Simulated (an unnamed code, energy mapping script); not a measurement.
# EuS in the rock-salt structure: exchange couplings from total energies, part 2 of 3

Wanted: the magnetic order of EuS in the rock-salt structure, its couplings and an estimate of its ordering temperature, by RPBE+U (6 eV).

RPBE with U = 6 eV on Eu f, ortho-atomic projectors; plane waves, U on orthogonalised atomic orbitals unless named otherwise, collinear spin, no spin–orbit coupling.

So far. Step 3 (Parallel start in cell A (4 atoms)): The run ends ferromagnetic. Step 4 (Run 2 (compensated +−; cell A, 4 atoms)): The run ends antiferromagnetic, 6.45 meV a magnetic atom above the parallel order of its cell.

## 5. Parallel start in cell B (4 atoms)

The parallel order again, as the reference for this cell.

This run holds the same structure in another cell (c 5.998 → 7.346 Å, α 90.0 → 73.2°, β 90.0 → 73.2°, γ 90.0 → 60.0°).

input.yaml

```yaml
crystal:
  lattice:
    - [0.0, -2.998857262, -2.998857262]
    - [-2.998857262, 0.0, -2.998857262]
    - [2.998857262, 2.998857262, -5.997714524]
  atoms:
    - { symbol: Eu, position: [0.5, 0.5, 0.5], spin: 7.0 }
    - { symbol: Eu, position: [0.0, 0.0, 0.0], spin: 7.0 }
    - { symbol: S, position: [0.75, 0.75, 0.75] }
    - { symbol: S, position: [0.25, 0.25, 0.25] }
magnetization:
  spin_polarized: true
kpoints:
  mp_grid: { grid: [7, 7, 7] }
hamiltonian:
  xc: rpbe
  hubbard:
    sites:
      - { species: Eu, l: f, u_eff: 6.0 }
      - { site: 0, l: f, u_eff: 6.0, starting_ns: [{ spin: up, occupation_matrix: eu1_major }, { spin: down, occupation_matrix: eu1_minor }] }
      - { site: 1, l: f, u_eff: 6.0, starting_ns: [{ spin: up, occupation_matrix: eu1_major }, { spin: down, occupation_matrix: eu1_minor }] }
    projectors: ortho-atomic
    occupation_matrices:
      eu1_major:
        matrix:
          - [0.993, 0.0, 0.0, 0.0, 0.0, 0.0, 0.0]
          - [0.0, 0.994, 0.0, 0.0, 0.0, 0.001, 0.0]
          - [0.0, 0.0, 0.994, 0.0, 0.0, 0.0, -0.001]
          - [0.0, 0.0, 0.0, 0.995, 0.0, 0.0, 0.0]
          - [0.0, 0.0, 0.0, 0.0, 0.996, 0.0, 0.0]
          - [0.0, 0.001, 0.0, 0.0, 0.0, 0.994, 0.0]
          - [0.0, 0.0, -0.001, 0.0, 0.0, 0.0, 0.994]
      eu1_minor:
        matrix:
          - [0.003, 0.0, 0.0, 0.0, 0.0, 0.0, 0.0]
          - [0.0, 0.002, 0.0, 0.0, 0.0, -0.001, 0.0]
          - [0.0, 0.0, 0.002, 0.0, 0.0, 0.0, 0.001]
          - [0.0, 0.0, 0.0, 0.001, 0.0, 0.0, 0.0]
          - [0.0, 0.0, 0.0, 0.0, 0.001, 0.0, 0.0]
          - [0.0, -0.001, 0.0, 0.0, 0.0, 0.002, 0.0]
          - [0.0, 0.0, 0.001, 0.0, 0.0, 0.0, 0.002]
scf:
  occupations: { method: fermi_dirac, width: 0.05 }
output:
  eigenvalues: true
```

Started as:

```bash
> dft run input.yaml --threads 4 --pin off --max-ram 8192MiB --backend cpu --events-out ev --progress --plain --runs-dir out
```

Numbers of over 12 decimals in the logs are rounded to 6 here.

Output:

```text
[...]
Crystal: 4 atoms, lattice volume = 107.877 Å³
Basis set: ecut = 420 eV, 2123 PW (Γ)
Bands: 36, of which v1, the nominal top of the filled ones, is band 23 counted from 1 (22 counted from 0)
Symmetry: 8 space group operations
k-points: 100 of 343
[...]
Starting moments: Σ|m| = 14 μB on 2 of 4 sites
[...]
k-point 0 ↑: bands = [... 19 lower, 7.8223, 7.9211, 7.9211, 7.9528, 7.9546, 7.9547, 7.9547, 7.9596, ... 9 higher]
  k-point 1 ↑: bands = [... 19 lower, 7.8294, 7.9417, 7.9417, 7.9473, 7.9473, 7.9549, 7.9593, 7.9611, ... 9 higher]
  k-point 2 ↑: bands = [... 19 lower, 7.8474, 7.9272, 7.9272, 7.9556, 7.9586, 7.9948, 8.0093, 8.0093, ... 9 higher]
  k-point 99 ↓: bands = [... 19 lower, 14.1101, 14.6288, 14.9120, 15.4415, 15.9014, 16.0716, 16.2258, 16.6011, ... 9 higher]
Occupation matrices written to <dir>
[key lines of the parts left out:]
SCF converged after 13 iterations
Magnetization: 14.0000 μB (30.0000 up, 16.0000 down)
Free energy (F): -19373.707517 eV
Fermi energy:    9.310272 eV
```

Wall time 22 s (4 threads of Arm Neoverse V1, shared host); peak memory 0.92 GiB.

The run ends ferromagnetic. For each magnetic atom its energy differs from the parallel run of the first cell by -0.20 meV, an error that one common reference would have brought in.

## 6. Order 4: compensated +−, cell B of 4 atoms

This order reverses 6 of the 12 neighbours at 4.24 Å, 6 of the 6 neighbours at 6.00 Å and 12 of the 24 neighbours at 7.35 Å, counted for an average magnetic atom.

input.yaml, as its differences from that of step 5:

```diff
@@ -7,3 +7,3 @@
     - { symbol: Eu, position: [0.5, 0.5, 0.5], spin: 7.0 }
-    - { symbol: Eu, position: [0.0, 0.0, 0.0], spin: 7.0 }
+    - { symbol: Eu, position: [0.0, 0.0, 0.0], spin: -7.0 }
     - { symbol: S, position: [0.75, 0.75, 0.75] }
@@ -20,3 +20,3 @@
       - { site: 0, l: f, u_eff: 6.0, starting_ns: [{ spin: up, occupation_matrix: eu1_major }, { spin: down, occupation_matrix: eu1_minor }] }
-      - { site: 1, l: f, u_eff: 6.0, starting_ns: [{ spin: up, occupation_matrix: eu1_major }, { spin: down, occupation_matrix: eu1_minor }] }
+      - { site: 1, l: f, u_eff: 6.0, starting_ns: [{ spin: up, occupation_matrix: eu1_minor }, { spin: down, occupation_matrix: eu1_major }] }
     projectors: ortho-atomic
```

Output:

```text
[...]
Crystal: 4 atoms, lattice volume = 107.877 Å³
Basis set: ecut = 420 eV, 2123 PW (Γ)
Bands: 36, of which v1, the nominal top of the filled ones, is band 23 counted from 1 (22 counted from 0)
Symmetry: 4 space group operations
k-points: 100 of 343
[...]
Starting moments: Σ|m| = 14 μB on 2 of 4 sites
[...]
k-point 1 ↑: bands = [... 19 lower, 7.9780, 8.4267, 8.4884, 8.4884, 11.6845, 11.9229, 11.9526, 11.9526, ... 9 higher]
  k-point 2 ↑: bands = [... 19 lower, 7.9780, 8.2664, 8.3687, 8.3687, 11.8094, 12.1777, 12.1777, 12.3978, ... 9 higher]
  k-point 99 ↓: bands = [... 19 lower, 7.9351, 7.9420, 8.0300, 8.0867, 11.5228, 12.3979, 13.4771, 13.7382, ... 9 higher]
Occupation matrices written to <dir>
[key lines of the parts left out:]
SCF converged after 13 iterations
Magnetization: 0.0000 μB (23.0000 up, 23.0000 down)
Free energy (F): -19373.699936 eV
Fermi energy:    9.292478 eV
```

The job ended after 9.9 s (4 threads; peak memory 0.91 GiB).

The run ends antiferromagnetic, 3.79 meV a magnetic atom above the parallel order of its cell.

## 7. Order 5: parallel, cell C of 6 atoms

The parallel order again, as the reference for this cell.

input.yaml, as its differences from that of step 6:

```diff
@@ -3,9 +3,11 @@
     - [0.0, -2.998857262, -2.998857262]
-    - [-2.998857262, 0.0, -2.998857262]
-    - [2.998857262, 2.998857262, -5.997714524]
+    - [-5.997714524, 0.0, 0.0]
+    - [2.998857262, 5.997714524, -2.998857262]
   atoms:
-    - { symbol: Eu, position: [0.5, 0.5, 0.5], spin: 7.0 }
-    - { symbol: Eu, position: [0.0, 0.0, 0.0], spin: -7.0 }
-    - { symbol: S, position: [0.75, 0.75, 0.75] }
-    - { symbol: S, position: [0.25, 0.25, 0.25] }
+    - { symbol: Eu, position: [0.666666667, 0.666666667, 0.333333333], spin: 7.0 }
+    - { symbol: Eu, position: [0.333333333, 0.333333333, 0.666666667], spin: 7.0 }
+    - { symbol: Eu, position: [0.0, 0.0, 0.0], spin: 7.0 }
+    - { symbol: S, position: [0.666666667, 0.166666667, 0.333333333] }
+    - { symbol: S, position: [0.333333333, 0.833333333, 0.666666667] }
+    - { symbol: S, position: [0.0, 0.5, 0.0] }
 magnetization:
@@ -20,3 +22,4 @@
       - { site: 0, l: f, u_eff: 6.0, starting_ns: [{ spin: up, occupation_matrix: eu1_major }, { spin: down, occupation_matrix: eu1_minor }] }
-      - { site: 1, l: f, u_eff: 6.0, starting_ns: [{ spin: up, occupation_matrix: eu1_minor }, { spin: down, occupation_matrix: eu1_major }] }
+      - { site: 1, l: f, u_eff: 6.0, starting_ns: [{ spin: up, occupation_matrix: eu1_major }, { spin: down, occupation_matrix: eu1_minor }] }
+      - { site: 2, l: f, u_eff: 6.0, starting_ns: [{ spin: up, occupation_matrix: eu1_major }, { spin: down, occupation_matrix: eu1_minor }] }
     projectors: ortho-atomic
```

Output:

```text
[...]
Crystal: 6 atoms, lattice volume = 161.815 Å³
Basis set: ecut = 420 eV, 3193 PW (Γ)
Bands: 54, of which v1, the nominal top of the filled ones, is band 35 counted from 1 (34 counted from 0)
Symmetry: 12 space group operations
k-points: 100 of 343
[...]
Starting moments: Σ|m| = 21 μB on 3 of 6 sites
[...]
k-point 0 ↑: bands = [... 31 lower, 7.9130, 7.9130, 7.9194, 7.9194, 7.9512, 7.9512, 7.9543, 7.9544, ... 15 higher]
  k-point 1 ↑: bands = [... 31 lower, 7.9066, 7.9206, 7.9306, 7.9443, 7.9446, 7.9483, 7.9533, 7.9800, ... 15 higher]
  k-point 2 ↑: bands = [... 31 lower, 7.9019, 7.9175, 7.9242, 7.9293, 7.9317, 7.9501, 7.9868, 7.9992, ... 15 higher]
  k-point 99 ↓: bands = [... 31 lower, 14.8941, 14.9400, 15.3671, 15.4007, 15.5581, 15.9936, 16.3031, 16.4324, ... 15 higher]
Occupation matrices written to <dir>
[key lines of the parts left out:]
SCF converged after 12 iterations
Magnetization: 21.0000 μB (45.0000 up, 24.0000 down)
Free energy (F): -29060.561569 eV
Fermi energy:    9.310576 eV
```

Elapsed: 55 s, on 4 threads; peak memory 1.6 GiB; 3.1 min of CPU time.

The run ends ferromagnetic. For each magnetic atom its energy differs from the parallel run of the first cell by -0.30 meV, an error that one common reference would have brought in.

## 8. Run 6 (uncompensated ++−; cell C, 6 atoms)

This order reverses 6.67 of the 12 neighbours at 4.24 Å, 2.67 of the 6 neighbours at 6.00 Å and 8 of the 24 neighbours at 7.35 Å, counted for an average magnetic atom.

input.yaml, as its differences from that of step 7:

```diff
@@ -8,3 +8,3 @@
     - { symbol: Eu, position: [0.333333333, 0.333333333, 0.666666667], spin: 7.0 }
-    - { symbol: Eu, position: [0.0, 0.0, 0.0], spin: 7.0 }
+    - { symbol: Eu, position: [0.0, 0.0, 0.0], spin: -7.0 }
     - { symbol: S, position: [0.666666667, 0.166666667, 0.333333333] }
@@ -23,3 +23,3 @@
       - { site: 1, l: f, u_eff: 6.0, starting_ns: [{ spin: up, occupation_matrix: eu1_major }, { spin: down, occupation_matrix: eu1_minor }] }
-      - { site: 2, l: f, u_eff: 6.0, starting_ns: [{ spin: up, occupation_matrix: eu1_major }, { spin: down, occupation_matrix: eu1_minor }] }
+      - { site: 2, l: f, u_eff: 6.0, starting_ns: [{ spin: up, occupation_matrix: eu1_minor }, { spin: down, occupation_matrix: eu1_major }] }
     projectors: ortho-atomic
```

Output:

```text
[...]
Crystal: 6 atoms, lattice volume = 161.815 Å³
Basis set: ecut = 420 eV, 3193 PW (Γ)
Bands: 54, of which v1, the nominal top of the filled ones, is band 35 counted from 1 (34 counted from 0)
Symmetry: 4 space group operations
k-points: 100 of 343
[...]
Starting moments: Σ|m| = 21 μB on 3 of 6 sites
[...]
k-point 0 ↑: bands = [... 31 lower, 7.9472, 7.9661, 7.9939, 8.0748, 8.6527, 8.6548, 8.6658, 11.3941, ... 15 higher]
  k-point 1 ↑: bands = [... 31 lower, 7.9756, 7.9768, 7.9892, 8.1112, 8.5069, 8.5708, 8.6066, 11.1349, ... 15 higher]
  k-point 2 ↑: bands = [... 31 lower, 7.9836, 8.0118, 8.0819, 8.1831, 8.3006, 8.3991, 8.4892, 10.4219, ... 15 higher]
  k-point 99 ↓: bands = [... 31 lower, 12.0476, 12.5462, 13.1514, 13.3019, 13.7342, 13.9750, 14.3767, 14.4291, ... 15 higher]
Occupation matrices written to <dir>
[key lines of the parts left out:]
SCF converged after 13 iterations
Magnetization: 7.0000 μB (38.0000 up, 31.0000 down)
Free energy (F): -29060.546701 eV
Fermi energy:    9.301557 eV
```

It took 45 s on 4 threads; peak memory 1.7 GiB; 2.8 min of CPU time.

The run ends ferrimagnetic, 4.96 meV a magnetic atom above the parallel order of its cell.

## 9. Parallel start in cell D (6 atoms)

The parallel order again, as the reference for this cell.

This run holds the same structure in another cell (b 5.998 → 4.241 Å, c 7.346 → 10.388 Å, α 114.1 → 90.0°, β 106.8 → 90.0°, γ 90.0 → 120.0°).

input.yaml

```yaml
crystal:
  lattice:
    - [0.0, 2.998857262, 2.998857262]
    - [-2.998857262, 0.0, -2.998857262]
    - [-5.997714524, -5.997714524, 5.997714524]
  atoms:
    - { symbol: Eu, position: [0.0, 0.0, 0.0], spin: 7.0 }
    - { symbol: Eu, position: [0.333333333, 0.666666667, 0.666666667], spin: 7.0 }
    - { symbol: Eu, position: [0.666666667, 0.333333333, 0.333333333], spin: 7.0 }
    - { symbol: S, position: [0.666666667, 0.333333333, 0.833333333] }
    - { symbol: S, position: [0.0, 0.0, 0.5] }
    - { symbol: S, position: [0.333333333, 0.666666667, 0.166666667] }
magnetization:
  spin_polarized: true
kpoints:
  mp_grid: { grid: [7, 7, 3] }
hamiltonian:
  xc: rpbe
  hubbard:
    sites:
      - { species: Eu, l: f, u_eff: 6.0 }
      - { site: 0, l: f, u_eff: 6.0, starting_ns: [{ spin: up, occupation_matrix: eu1_major }, { spin: down, occupation_matrix: eu1_minor }] }
      - { site: 1, l: f, u_eff: 6.0, starting_ns: [{ spin: up, occupation_matrix: eu1_major }, { spin: down, occupation_matrix: eu1_minor }] }
      - { site: 2, l: f, u_eff: 6.0, starting_ns: [{ spin: up, occupation_matrix: eu1_major }, { spin: down, occupation_matrix: eu1_minor }] }
    projectors: ortho-atomic
    occupation_matrices:
      eu1_major:
        matrix:
          - [0.993, 0.0, 0.0, 0.0, 0.0, 0.0, 0.0]
          - [0.0, 0.994, 0.0, 0.0, 0.0, 0.001, 0.0]
          - [0.0, 0.0, 0.994, 0.0, 0.0, 0.0, -0.001]
          - [0.0, 0.0, 0.0, 0.995, 0.0, 0.0, 0.0]
          - [0.0, 0.0, 0.0, 0.0, 0.996, 0.0, 0.0]
          - [0.0, 0.001, 0.0, 0.0, 0.0, 0.994, 0.0]
          - [0.0, 0.0, -0.001, 0.0, 0.0, 0.0, 0.994]
      eu1_minor:
        matrix:
          - [0.003, 0.0, 0.0, 0.0, 0.0, 0.0, 0.0]
          - [0.0, 0.002, 0.0, 0.0, 0.0, -0.001, 0.0]
          - [0.0, 0.0, 0.002, 0.0, 0.0, 0.0, 0.001]
          - [0.0, 0.0, 0.0, 0.001, 0.0, 0.0, 0.0]
          - [0.0, 0.0, 0.0, 0.0, 0.001, 0.0, 0.0]
          - [0.0, -0.001, 0.0, 0.0, 0.0, 0.002, 0.0]
          - [0.0, 0.0, 0.001, 0.0, 0.0, 0.0, 0.002]
scf:
  occupations: { method: fermi_dirac, width: 0.05 }
output:
  eigenvalues: true
```

Output:

```text
[...]
Crystal: 6 atoms, lattice volume = 161.815 Å³
Basis set: ecut = 420 eV, 3185 PW (Γ)
Bands: 54, of which v1, the nominal top of the filled ones, is band 35 counted from 1 (34 counted from 0)
Symmetry: 12 space group operations
k-points: 44 of 147
[...]
Starting moments: Σ|m| = 21 μB on 3 of 6 sites
[...]
k-point 0 ↑: bands = [... 31 lower, 7.9546, 7.9547, 7.9547, 7.9583, 7.9583, 8.0149, 8.0149, 8.0442, ... 15 higher]
  k-point 1 ↑: bands = [... 31 lower, 7.9334, 7.9334, 7.9374, 7.9374, 7.9552, 7.9566, 7.9576, 7.9594, ... 15 higher]
  k-point 2 ↑: bands = [... 31 lower, 7.9285, 7.9335, 7.9355, 7.9376, 7.9528, 7.9535, 8.0011, 8.0095, ... 15 higher]
  k-point 43 ↓: bands = [... 31 lower, 14.6789, 14.8506, 15.4551, 15.4670, 15.8925, 16.0247, 16.0449, 16.1175, ... 15 higher]
Occupation matrices written to <dir>
[key lines of the parts left out:]
SCF converged after 12 iterations
Magnetization: 21.0000 μB (45.0000 up, 24.0000 down)
Free energy (F): -29060.561353 eV
Fermi energy:    9.326741 eV
```

Wall time 27 s (4 threads); peak memory 1 GiB; 89 s of CPU time.

The run ends ferromagnetic. For each magnetic atom its energy differs from the parallel run of the first cell by -0.23 meV, an error that one common reference would have brought in.

## 10. Uncompensated ++− start in cell D (6 atoms)

This order reverses 4 of the 12 neighbours at 4.24 Å, 4 of the 6 neighbours at 6.00 Å and 12 of the 24 neighbours at 7.35 Å, counted for an average magnetic atom.

input.yaml, as its differences from that of step 9:

```diff
@@ -8,3 +8,3 @@
     - { symbol: Eu, position: [0.333333333, 0.666666667, 0.666666667], spin: 7.0 }
-    - { symbol: Eu, position: [0.666666667, 0.333333333, 0.333333333], spin: 7.0 }
+    - { symbol: Eu, position: [0.666666667, 0.333333333, 0.333333333], spin: -7.0 }
     - { symbol: S, position: [0.666666667, 0.333333333, 0.833333333] }
@@ -23,3 +23,3 @@
       - { site: 1, l: f, u_eff: 6.0, starting_ns: [{ spin: up, occupation_matrix: eu1_major }, { spin: down, occupation_matrix: eu1_minor }] }
-      - { site: 2, l: f, u_eff: 6.0, starting_ns: [{ spin: up, occupation_matrix: eu1_major }, { spin: down, occupation_matrix: eu1_minor }] }
+      - { site: 2, l: f, u_eff: 6.0, starting_ns: [{ spin: up, occupation_matrix: eu1_minor }, { spin: down, occupation_matrix: eu1_major }] }
     projectors: ortho-atomic
```

Output:

```text
[...]
Crystal: 6 atoms, lattice volume = 161.815 Å³
Basis set: ecut = 420 eV, 3185 PW (Γ)
Bands: 54, of which v1, the nominal top of the filled ones, is band 35 counted from 1 (34 counted from 0)
Symmetry: 4 space group operations
k-points: 44 of 147
[...]
Starting moments: Σ|m| = 21 μB on 3 of 6 sites
[...]
k-point 0 ↑: bands = [... 31 lower, 7.9695, 8.0292, 8.0637, 8.0637, 8.6637, 8.6784, 8.6784, 11.3950, ... 15 higher]
  k-point 1 ↑: bands = [... 31 lower, 7.9695, 8.0679, 8.1334, 8.1334, 8.4544, 8.5555, 8.5555, 11.6354, ... 15 higher]
  k-point 2 ↑: bands = [... 31 lower, 7.9770, 8.0418, 8.0455, 8.0857, 8.3289, 8.4642, 8.5084, 11.5257, ... 15 higher]
  k-point 43 ↓: bands = [... 31 lower, 10.3002, 11.6861, 13.0507, 13.8789, 13.9565, 14.0837, 14.2751, 14.4202, ... 15 higher]
Occupation matrices written to <dir>
[key lines of the parts left out:]
SCF converged after 13 iterations
Magnetization: 7.0000 μB (38.0000 up, 31.0000 down)
Free energy (F): -29060.553643 eV
Fermi energy:    9.315910 eV
```

Elapsed: 22 s, on 4 threads; peak memory 1 GiB; 83 s of CPU time.

The run ends ferrimagnetic, 2.57 meV a magnetic atom above the parallel order of its cell.

## 11. Parallel start in cell E (6 atoms)

A new cell needs its own zero of energy.

This run holds the same structure in another cell (c 10.388 → 9.483 Å, α 90.0 → 102.9°, β 90.0 → 102.9°, γ 120.0 → 90.0°).

input.yaml, as its differences from that of step 10:

```diff
@@ -3,11 +3,11 @@
     - [0.0, 2.998857262, 2.998857262]
-    - [-2.998857262, 0.0, -2.998857262]
-    - [-5.997714524, -5.997714524, 5.997714524]
+    - [0.0, 2.998857262, -2.998857262]
+    - [-8.996571786, -2.998857262, 0.0]
   atoms:
     - { symbol: Eu, position: [0.0, 0.0, 0.0], spin: 7.0 }
-    - { symbol: Eu, position: [0.333333333, 0.666666667, 0.666666667], spin: 7.0 }
-    - { symbol: Eu, position: [0.666666667, 0.333333333, 0.333333333], spin: -7.0 }
-    - { symbol: S, position: [0.666666667, 0.333333333, 0.833333333] }
-    - { symbol: S, position: [0.0, 0.0, 0.5] }
-    - { symbol: S, position: [0.333333333, 0.666666667, 0.166666667] }
+    - { symbol: Eu, position: [0.333333333, 0.333333333, 0.666666667], spin: 7.0 }
+    - { symbol: Eu, position: [0.666666667, 0.666666667, 0.333333333], spin: 7.0 }
+    - { symbol: S, position: [0.833333333, 0.833333333, 0.666666667] }
+    - { symbol: S, position: [0.166666667, 0.166666667, 0.333333333] }
+    - { symbol: S, position: [0.5, 0.5, 0.0] }
 magnetization:
@@ -15,3 +15,3 @@
 kpoints:
-  mp_grid: { grid: [7, 7, 3] }
+  mp_grid: { grid: [6, 6, 6] }
 hamiltonian:
@@ -23,3 +23,3 @@
       - { site: 1, l: f, u_eff: 6.0, starting_ns: [{ spin: up, occupation_matrix: eu1_major }, { spin: down, occupation_matrix: eu1_minor }] }
-      - { site: 2, l: f, u_eff: 6.0, starting_ns: [{ spin: up, occupation_matrix: eu1_minor }, { spin: down, occupation_matrix: eu1_major }] }
+      - { site: 2, l: f, u_eff: 6.0, starting_ns: [{ spin: up, occupation_matrix: eu1_major }, { spin: down, occupation_matrix: eu1_minor }] }
     projectors: ortho-atomic
```

Output:

```text
[...]
Crystal: 6 atoms, lattice volume = 161.815 Å³
Basis set: ecut = 420 eV, 3159 PW (Γ)
Bands: 54, of which v1, the nominal top of the filled ones, is band 35 counted from 1 (34 counted from 0)
Symmetry: 24 space group operations
k-points: 46 of 216
[...]
Starting moments: Σ|m| = 21 μB on 3 of 6 sites
[...]
k-point 0 ↑: bands = [... 31 lower, 7.8907, 7.8907, 7.9215, 7.9215, 7.9550, 7.9550, 7.9551, 8.4724, ... 15 higher]
  k-point 1 ↑: bands = [... 31 lower, 7.8936, 7.8972, 7.8989, 7.9508, 7.9508, 7.9517, 7.9686, 8.4664, ... 15 higher]
  k-point 2 ↑: bands = [... 31 lower, 7.9045, 7.9095, 7.9172, 7.9386, 7.9386, 7.9418, 8.0473, 8.3902, ... 15 higher]
  k-point 45 ↓: bands = [... 31 lower, 14.5577, 14.5577, 15.4221, 15.4221, 15.8681, 16.4062, 16.4064, 16.4312, ... 15 higher]
Occupation matrices written to <dir>
[key lines of the parts left out:]
SCF converged after 16 iterations
Magnetization: 21.0000 μB (45.0000 up, 24.0000 down)
Free energy (F): -29060.560879 eV
Fermi energy:    9.292424 eV
```

It took 35 s on 4 threads; peak memory 1 GiB; 2 min of CPU time.

The run ends ferromagnetic. For each magnetic atom its energy differs from the parallel run of the first cell by -0.07 meV, an error that one common reference would have brought in.

(Continued in part 3 of 3.)

[Logs and program files are shortened in this print: banners, set-up blocks, solver, clock and traceback lines can be left out without a mark of their own.]

[Logs are printed without paths, hosts, clocks, repeated set-up lines and the standing remarks that a program may print on its own settings, such as how far it seeks lower states.]

[Hosts, paths, dates, database ids (printed as entryN), source tags and the programs' standing remarks are cut or masked in the printed files.]

[Where a cell is said to come from a database of computed structures, the database is the Materials Project.]
